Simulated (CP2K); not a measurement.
# Near-edge X-ray absorption of methoxyacetonitrile by TDDFT, part 2 of 2

Where do the core excitations of methoxyacetonitrile lie (C K edge), and which settings decide that?

CP2K 2026.2; core excitations of methoxyacetonitrile by linear-response TDDFT with core-valence separation.

So far. Step 2 (Relaxing the start structure): The optimisation converged. Bond lengths (Å): C1–O2 1.437, O2–C3 1.421, C3–C4 1.478, C4–N5 1.165, C–H 1.095 to 1.107.

**4. GW2X correction, C K edge**

Level of this step: core excitations by linear-response TDDFT with core-valence separation, all-electron GAPW, PBEh(45%), GW2X correction of the core level (CP2K).

Changed: GW2X switched on. The orbitals of the earlier run with this functional and basis are copied in, so most of the SCF is skipped.

Input file run.inp:

```
&GLOBAL
  PROJECT mol
  RUN_TYPE ENERGY
  PRINT_LEVEL LOW
  PREFERRED_DIAG_LIBRARY SCALAPACK
&END GLOBAL
&FORCE_EVAL
  &DFT
    BASIS_SET_FILE_NAME EMSL_BASIS_SETS
    POTENTIAL_FILE_NAME POTENTIAL
    AUTO_BASIS RI_XAS MEDIUM
    CHARGE 0
    &MGRID
      CUTOFF 300
      REL_CUTOFF 50
      NGRIDS 5
    &END MGRID
    &QS
      METHOD GAPW
    &END QS
    &POISSON
      PERIODIC NONE
      PSOLVER WAVELET
    &END POISSON
    &SCF
      SCF_GUESS RESTART
      EPS_SCF 1.0E-07
      MAX_SCF 60
    &END SCF
    &XC
      &XC_FUNCTIONAL
        &HYB_GGA_XC_PBEH
          _BETA 0.45
        &END HYB_GGA_XC_PBEH
      &END XC_FUNCTIONAL
      &HF
        FRACTION 0.45
        &MEMORY
          MAX_MEMORY 4800
        &END MEMORY
      &END HF
    &END XC
    &XAS_TDP
      &DONOR_STATES
        DEFINE_EXCITED BY_INDEX
        ATOM_LIST 1 3 4
        STATE_TYPES 1s 1s 1s
        N_SEARCH 5
        LOCALIZE
      &END DONOR_STATES
      TAMM_DANCOFF T
      N_EXCITED 30
      GRID C 150 200
      &KERNEL
        RI_REGION 3
        &XC_FUNCTIONAL
          &HYB_GGA_XC_PBEH
            _BETA 0.45
          &END HYB_GGA_XC_PBEH
        &END XC_FUNCTIONAL
        &EXACT_EXCHANGE
          FRACTION 0.45
        &END EXACT_EXCHANGE
      &END KERNEL
      &GW2X
      &END GW2X
    &END XAS_TDP
    &LOCALIZE
    &END LOCALIZE
  &END DFT
  &SUBSYS
    &CELL
      ABC 13 13 13
      PERIODIC NONE
    &END CELL
    &TOPOLOGY
      &CENTER_COORDINATES
      &END CENTER_COORDINATES
    &END TOPOLOGY
    &COORD
      C    -1.310316    0.078065    0.461575
      O    -0.516829   -0.818159   -0.333872
      C     0.692960   -0.224358   -0.784341
      C     1.655902    0.042711    0.304231
      N     2.405750    0.246449    1.171757
      H    -0.776549    0.383358    1.376511
      H    -1.588123    0.976265   -0.116986
      H    -2.215285   -0.474784    0.734380
      H     1.147601   -0.933265   -1.490128
      H     0.504889    0.723719   -1.323126
    &END COORD
    &KIND C
      BASIS_SET aug-cc-pVDZ
      POTENTIAL ALL
    &END KIND
    &KIND O
      BASIS_SET aug-cc-pVDZ
      POTENTIAL ALL
    &END KIND
    &KIND N
      BASIS_SET aug-cc-pVDZ
      POTENTIAL ALL
    &END KIND
    &KIND H
      BASIS_SET aug-cc-pVDZ
      POTENTIAL ALL
    &END KIND
  &END SUBSYS
&END FORCE_EVAL
```

Run with:

```console
> OMP_NUM_THREADS=2 cp2k.psmp -i run.inp -o run.out
```

Numbers of over 12 decimals in the logs are rounded to 6 here.

The program printed:

```text
 [... SCF ...]
 Total energy:                                              -247.017520
 [...]
  # Start of calculations for donor state of type 1s for atom   3 of kind C
    The following localized MO(s) have been associated with the donor state(s)
    based on the overlap with the components of a minimal STO basis:
                                             Spin   MO index     overlap(sum)
                                                1          3          0.99441
    The next best overlap for spin 1 is 0.00000 for MO with index    1
    Mulliken population analysis retricted to the associated MO(s) yields:
                                                  Spin  MO index     charge
                                                     1         3      0.994
    - GW2X correction for donor MO with spin  1 and MO index    3:
                             iteration                convergence (eV)
                                     1                       11.428486
                                     2                        1.281148
                                     3                        0.007935
      Final GW2X shift for this donor MO (eV):   6.362572
    Calculations done:
    First singlet XAS excitation energy (eV):                291.541978
    Ionization potentials for XPS (GW2X):                    295.230832
  # Start of calculations for donor state of type 1s for atom   4 of kind C
    The following localized MO(s) have been associated with the donor state(s)
    based on the overlap with the components of a minimal STO basis:
                                             Spin   MO index     overlap(sum)
                                                1          5          0.99644
    The next best overlap for spin 1 is 0.00000 for MO with index    1
    Mulliken population analysis retricted to the associated MO(s) yields:
                                                  Spin  MO index     charge
                                                     1         5      0.997
    - GW2X correction for donor MO with spin  1 and MO index    5:
                             iteration                convergence (eV)
                                     1                       11.000410
[...]
Final GW2X shift for this donor MO (eV):   6.674665
    Calculations done:
    First singlet XAS excitation energy (eV):                288.896471
    Ionization potentials for XPS (GW2X):                    294.076277
  # Computing the RI 3-center Exchange integrals for batch    2(/   2) of 1 atoms of kind: C
  # Start of calculations for donor state of type 1s for atom   1 of kind C
    The following localized MO(s) have been associated with the donor state(s)
    based on the overlap with the components of a minimal STO basis:
                                             Spin   MO index     overlap(sum)
                                                1          4          0.99421
    The next best overlap for spin 1 is 0.00000 for MO with index    1
    Mulliken population analysis retricted to the associated MO(s) yields:
                                                  Spin  MO index     charge
                                                     1         4      0.994
    - GW2X correction for donor MO with spin  1 and MO index    4:
                             iteration                convergence (eV)
[...]
2                        1.228814
                                     3                        0.007332
      Final GW2X shift for this donor MO (eV):   6.644475
    Calculations done:
    First singlet XAS excitation energy (eV):                291.268836
    Ionization potentials for XPS (GW2X):                    294.188315
  !===========================================================================!
  !     End of TDDFPT driven X-rays absorption spectroscopy calculations      !
  !===========================================================================!
 ENERGY| Total FORCE_EVAL ( QS ) energy [hartree]           -245.811830
```

It took 30 s on 2 threads of Arm Neoverse V1, shared host; peak memory 1.6 GiB.

The closing ENERGY line (-245.812 Ha) differs from the SCF total energy (-247.018 Ha); it is printed after the GW2X step and isn't used here.

Against PBEh(45%) in aug-cc-pVDZ, the leading lines move by +6.65 eV (C1, to 291.27), +6.36 eV (C3, to 291.54) and +6.68 eV (C4, to 288.90).

```
atom  GW2X shift (eV)  core ionisation energy (eV)  leading line (eV)  term value (eV)
  C1             6.64                       294.19             291.27             2.92
  C3             6.36                       295.23             291.54             3.69
  C4             6.67                       294.08             288.90             5.18
```

**5. Another functional, C K edge**

Changed: functional from PBEh(45%) to PBE0.

Input file run.inp:

```
&GLOBAL
  PROJECT mol
  RUN_TYPE ENERGY
  PRINT_LEVEL LOW
  PREFERRED_DIAG_LIBRARY SCALAPACK
&END GLOBAL
&FORCE_EVAL
  &DFT
    BASIS_SET_FILE_NAME EMSL_BASIS_SETS
    POTENTIAL_FILE_NAME POTENTIAL
    AUTO_BASIS RI_XAS MEDIUM
    CHARGE 0
    &MGRID
      CUTOFF 300
      REL_CUTOFF 50
      NGRIDS 5
    &END MGRID
    &QS
      METHOD GAPW
    &END QS
    &POISSON
      PERIODIC NONE
      PSOLVER WAVELET
    &END POISSON
    &SCF
      SCF_GUESS ATOMIC
      EPS_SCF 1.0E-07
      MAX_SCF 60
    &END SCF
    &XC
      &XC_FUNCTIONAL
        &HYB_GGA_XC_PBEH
        &END HYB_GGA_XC_PBEH
      &END XC_FUNCTIONAL
      &HF
        FRACTION 0.25
        &MEMORY
          MAX_MEMORY 4800
        &END MEMORY
      &END HF
    &END XC
    &XAS_TDP
      &DONOR_STATES
        DEFINE_EXCITED BY_INDEX
        ATOM_LIST 1 3 4
        STATE_TYPES 1s 1s 1s
        N_SEARCH 5
        LOCALIZE
      &END DONOR_STATES
      TAMM_DANCOFF T
      N_EXCITED 30
      GRID C 150 200
      &KERNEL
        RI_REGION 3
        &XC_FUNCTIONAL
          &HYB_GGA_XC_PBEH
          &END HYB_GGA_XC_PBEH
        &END XC_FUNCTIONAL
        &EXACT_EXCHANGE
          FRACTION 0.25
        &END EXACT_EXCHANGE
      &END KERNEL
    &END XAS_TDP
    &LOCALIZE
    &END LOCALIZE
  &END DFT
  &SUBSYS
    &CELL
      ABC 13 13 13
      PERIODIC NONE
    &END CELL
    &TOPOLOGY
      &CENTER_COORDINATES
      &END CENTER_COORDINATES
    &END TOPOLOGY
    &COORD
      C    -1.310316    0.078065    0.461575
      O    -0.516829   -0.818159   -0.333872
      C     0.692960   -0.224358   -0.784341
      C     1.655902    0.042711    0.304231
      N     2.405750    0.246449    1.171757
      H    -0.776549    0.383358    1.376511
      H    -1.588123    0.976265   -0.116986
      H    -2.215285   -0.474784    0.734380
      H     1.147601   -0.933265   -1.490128
      H     0.504889    0.723719   -1.323126
    &END COORD
    &KIND C
      BASIS_SET aug-cc-pVDZ
      POTENTIAL ALL
    &END KIND
    &KIND O
      BASIS_SET aug-cc-pVDZ
      POTENTIAL ALL
    &END KIND
    &KIND N
      BASIS_SET aug-cc-pVDZ
      POTENTIAL ALL
    &END KIND
    &KIND H
      BASIS_SET aug-cc-pVDZ
      POTENTIAL ALL
    &END KIND
  &END SUBSYS
&END FORCE_EVAL
```

The program printed:

```text
 [... SCF ...]
 Total energy:                                              -247.004476
 [...]
  # Start of calculations for donor state of type 1s for atom   3 of kind C
    The following localized MO(s) have been associated with the donor state(s)
    based on the overlap with the components of a minimal STO basis:
                                             Spin   MO index     overlap(sum)
                                                1          3          0.99349
[...]
Mulliken population analysis retricted to the associated MO(s) yields:
                                                  Spin  MO index     charge
                                                     1         4      0.993
    Calculations done:
    First singlet XAS excitation energy (eV):                278.285827
  !===========================================================================!
  !     End of TDDFPT driven X-rays absorption spectroscopy calculations      !
  !===========================================================================!
 ENERGY| Total FORCE_EVAL ( QS ) energy [hartree]           -247.004476
```

Elapsed: 71 s, on 2 threads; peak memory 1.6 GiB.

Against PBEh(45%) in aug-cc-pVDZ, the leading lines move by -6.33 eV (C1, to 278.29), -6.19 eV (C3, to 278.99) and -5.42 eV (C4, to 276.80); the strength of C1's goes from 0.0310 to 0.0105, so the two may not be the same state. The next line of C1 over the strength cut lies 1.08 eV higher, against 0.78.

**6. Another basis, C K edge**

Changed: basis from aug-cc-pVDZ to pc-1.

Input file run.inp:

```
&GLOBAL
  PROJECT mol
  RUN_TYPE ENERGY
  PRINT_LEVEL LOW
  PREFERRED_DIAG_LIBRARY SCALAPACK
&END GLOBAL
&FORCE_EVAL
  &DFT
    BASIS_SET_FILE_NAME EMSL_BASIS_SETS
    POTENTIAL_FILE_NAME POTENTIAL
    AUTO_BASIS RI_XAS MEDIUM
    CHARGE 0
    &MGRID
      CUTOFF 300
      REL_CUTOFF 50
      NGRIDS 5
    &END MGRID
    &QS
      METHOD GAPW
    &END QS
    &POISSON
      PERIODIC NONE
      PSOLVER WAVELET
    &END POISSON
    &SCF
      SCF_GUESS ATOMIC
      EPS_SCF 1.0E-07
      MAX_SCF 60
    &END SCF
    &XC
      &XC_FUNCTIONAL
        &HYB_GGA_XC_PBEH
          _BETA 0.45
        &END HYB_GGA_XC_PBEH
      &END XC_FUNCTIONAL
      &HF
        FRACTION 0.45
        &MEMORY
          MAX_MEMORY 4800
        &END MEMORY
      &END HF
    &END XC
    &XAS_TDP
      &DONOR_STATES
        DEFINE_EXCITED BY_INDEX
        ATOM_LIST 1 3 4
        STATE_TYPES 1s 1s 1s
        N_SEARCH 5
        LOCALIZE
      &END DONOR_STATES
      TAMM_DANCOFF T
      N_EXCITED 30
      GRID C 150 200
      &KERNEL
        RI_REGION 3
        &XC_FUNCTIONAL
          &HYB_GGA_XC_PBEH
            _BETA 0.45
          &END HYB_GGA_XC_PBEH
        &END XC_FUNCTIONAL
        &EXACT_EXCHANGE
          FRACTION 0.45
        &END EXACT_EXCHANGE
      &END KERNEL
    &END XAS_TDP
    &LOCALIZE
    &END LOCALIZE
  &END DFT
  &SUBSYS
    &CELL
      ABC 13 13 13
      PERIODIC NONE
    &END CELL
    &TOPOLOGY
      &CENTER_COORDINATES
      &END CENTER_COORDINATES
    &END TOPOLOGY
    &COORD
      C    -1.310316    0.078065    0.461575
      O    -0.516829   -0.818159   -0.333872
      C     0.692960   -0.224358   -0.784341
      C     1.655902    0.042711    0.304231
      N     2.405750    0.246449    1.171757
      H    -0.776549    0.383358    1.376511
      H    -1.588123    0.976265   -0.116986
      H    -2.215285   -0.474784    0.734380
      H     1.147601   -0.933265   -1.490128
      H     0.504889    0.723719   -1.323126
    &END COORD
    &KIND C
      BASIS_SET pc-1
      POTENTIAL ALL
    &END KIND
    &KIND O
      BASIS_SET pc-1
      POTENTIAL ALL
    &END KIND
    &KIND N
      BASIS_SET pc-1
      POTENTIAL ALL
    &END KIND
    &KIND H
      BASIS_SET pc-1
      POTENTIAL ALL
    &END KIND
  &END SUBSYS
&END FORCE_EVAL
```

The program printed:

```text
 [... SCF ...]
 Total energy:                                              -246.931532
 [...]
  # Start of calculations for donor state of type 1s for atom   3 of kind C
    The following localized MO(s) have been associated with the donor state(s)
    based on the overlap with the components of a minimal STO basis:
                                             Spin   MO index     overlap(sum)
                                                1          3          0.99827
[...]
Mulliken population analysis retricted to the associated MO(s) yields:
                                                  Spin  MO index     charge
                                                     1         4      1.000
    Calculations done:
    First singlet XAS excitation energy (eV):                284.580349
  !===========================================================================!
  !     End of TDDFPT driven X-rays absorption spectroscopy calculations      !
  !===========================================================================!
 ENERGY| Total FORCE_EVAL ( QS ) energy [hartree]           -246.931532
```

Elapsed: 44 s, on 2 threads; peak memory 1.2 GiB; 69 s of CPU time.

Against PBEh(45%) in aug-cc-pVDZ, the leading lines move by -0.04 eV (C1, to 284.58), -0.19 eV (C3, to 284.99) and -0.34 eV (C4, to 281.88); the strength of C1's goes from 0.0310 to 0.0370. The next line of C1 over the strength cut lies 1.34 eV higher, against 0.78.

```
                       atom  energy (eV)  states  strength, one atom
   C1 (bonded to O and 3 H)       284.58       1              0.0370
                                  285.92       1              0.0149
                                  286.21       1              0.0216
                                  286.40       1              0.0378
C3 (bonded to C, O and 2 H)       284.99       1              0.0261
                                  286.22       1              0.0151
                                  286.82       1              0.0051
                                  287.76       1              0.0357
     C4 (bonded to C and N)       281.88       1              0.0533
                                  282.19       1              0.0618
                                  285.74       1              0.0029
                                  287.90       1              0.0086
```

**7. Full TDDFT, C K edge**

Changed: the Tamm–Dancoff approximation dropped. The orbitals of the earlier run with this functional and basis are copied in, so most of the SCF is skipped.

Input file run.inp:

```
&GLOBAL
  PROJECT mol
  RUN_TYPE ENERGY
  PRINT_LEVEL LOW
  PREFERRED_DIAG_LIBRARY SCALAPACK
&END GLOBAL
&FORCE_EVAL
  &DFT
    BASIS_SET_FILE_NAME EMSL_BASIS_SETS
    POTENTIAL_FILE_NAME POTENTIAL
    AUTO_BASIS RI_XAS MEDIUM
    CHARGE 0
    &MGRID
      CUTOFF 300
      REL_CUTOFF 50
      NGRIDS 5
    &END MGRID
    &QS
      METHOD GAPW
    &END QS
    &POISSON
      PERIODIC NONE
      PSOLVER WAVELET
    &END POISSON
    &SCF
      SCF_GUESS RESTART
      EPS_SCF 1.0E-07
      MAX_SCF 60
    &END SCF
    &XC
      &XC_FUNCTIONAL
        &HYB_GGA_XC_PBEH
          _BETA 0.45
        &END HYB_GGA_XC_PBEH
      &END XC_FUNCTIONAL
      &HF
        FRACTION 0.45
        &MEMORY
          MAX_MEMORY 4800
        &END MEMORY
      &END HF
    &END XC
    &XAS_TDP
      &DONOR_STATES
        DEFINE_EXCITED BY_INDEX
        ATOM_LIST 1 3 4
        STATE_TYPES 1s 1s 1s
        N_SEARCH 5
        LOCALIZE
      &END DONOR_STATES
      TAMM_DANCOFF F
      N_EXCITED 30
      GRID C 150 200
      &KERNEL
        RI_REGION 3
        &XC_FUNCTIONAL
          &HYB_GGA_XC_PBEH
            _BETA 0.45
          &END HYB_GGA_XC_PBEH
        &END XC_FUNCTIONAL
        &EXACT_EXCHANGE
          FRACTION 0.45
        &END EXACT_EXCHANGE
      &END KERNEL
    &END XAS_TDP
    &LOCALIZE
    &END LOCALIZE
  &END DFT
  &SUBSYS
    &CELL
      ABC 13 13 13
      PERIODIC NONE
    &END CELL
    &TOPOLOGY
      &CENTER_COORDINATES
      &END CENTER_COORDINATES
    &END TOPOLOGY
    &COORD
      C    -1.310316    0.078065    0.461575
      O    -0.516829   -0.818159   -0.333872
      C     0.692960   -0.224358   -0.784341
      C     1.655902    0.042711    0.304231
      N     2.405750    0.246449    1.171757
      H    -0.776549    0.383358    1.376511
      H    -1.588123    0.976265   -0.116986
      H    -2.215285   -0.474784    0.734380
      H     1.147601   -0.933265   -1.490128
      H     0.504889    0.723719   -1.323126
    &END COORD
    &KIND C
      BASIS_SET aug-cc-pVDZ
      POTENTIAL ALL
    &END KIND
    &KIND O
      BASIS_SET aug-cc-pVDZ
      POTENTIAL ALL
    &END KIND
    &KIND N
      BASIS_SET aug-cc-pVDZ
      POTENTIAL ALL
    &END KIND
    &KIND H
      BASIS_SET aug-cc-pVDZ
      POTENTIAL ALL
    &END KIND
  &END SUBSYS
&END FORCE_EVAL
```

The program printed:

```text
 [... SCF ...]
 Total energy:                                              -247.017520
 [...]
  # Start of calculations for donor state of type 1s for atom   3 of kind C
    The following localized MO(s) have been associated with the donor state(s)
    based on the overlap with the components of a minimal STO basis:
                                             Spin   MO index     overlap(sum)
                                                1          3          0.99441
[...]
Mulliken population analysis retricted to the associated MO(s) yields:
                                                  Spin  MO index     charge
                                                     1         4      0.994
    Calculations done:
    First singlet XAS excitation energy (eV):                284.623455
  !===========================================================================!
  !     End of TDDFPT driven X-rays absorption spectroscopy calculations      !
  !===========================================================================!
 ENERGY| Total FORCE_EVAL ( QS ) energy [hartree]           -247.017520
```

Elapsed: 28 s, on 2 threads; peak memory 1.6 GiB; 48 s of CPU time.

Against PBEh(45%) in aug-cc-pVDZ, the leading lines stay where they were.

**8. The C K edge level by level**

```
           level  exact exchange (%)  C1 (eV)  C3 (eV)  C4 (eV)
            PBE0                  25   278.29   278.99   276.80
       PBEh(45%)                  45   284.62   285.18   282.22
PBEh(45%) + GW2X                  45   291.27   291.54   288.90
```

Leading lines.

**9. What came out**

```yaml
c_1s_ionisation_energy_pbeh_45_gw2x: C1 294.19, C3 295.23 and C4 294.08 eV
c_k_edge_leading_lines_pbeh_45_gw2x: C1 291.27 eV, C3 291.54 eV and C4 288.90 eV
```

At the C K edge the leading line of C1 moves from 278.3 eV (PBE0) to 284.6 eV (PBEh(45%)); with GW2X it lies at 291.3 eV (PBEh(45%)). At PBEh(45%) + GW2X the leading lines run from C4 (bonded to C and N) to C3 (bonded to C, O and 2 H) over 2.64 eV. Lines are vertical, at one geometry, with no vibrational structure. GW2X ionisation energies and lines can be off by 1 to 2 eV either way, and a good line position may hide errors that cancel. These values hold no scalar relativity, about 0.1 eV for C 1s. Rydberg lines, and the discretised continuum above threshold, depend on the basis and the box.

[Banner, clock and machine lines of the logs are left out without a mark of their own.]

[Logs are printed without paths, hosts, clocks, repeated set-up lines and the standing remarks that a program may print on its own settings, such as how far it seeks lower states.]

[Hosts, paths, dates, database ids (printed as entryN), source tags and the programs' standing remarks are cut or masked in the printed files.]
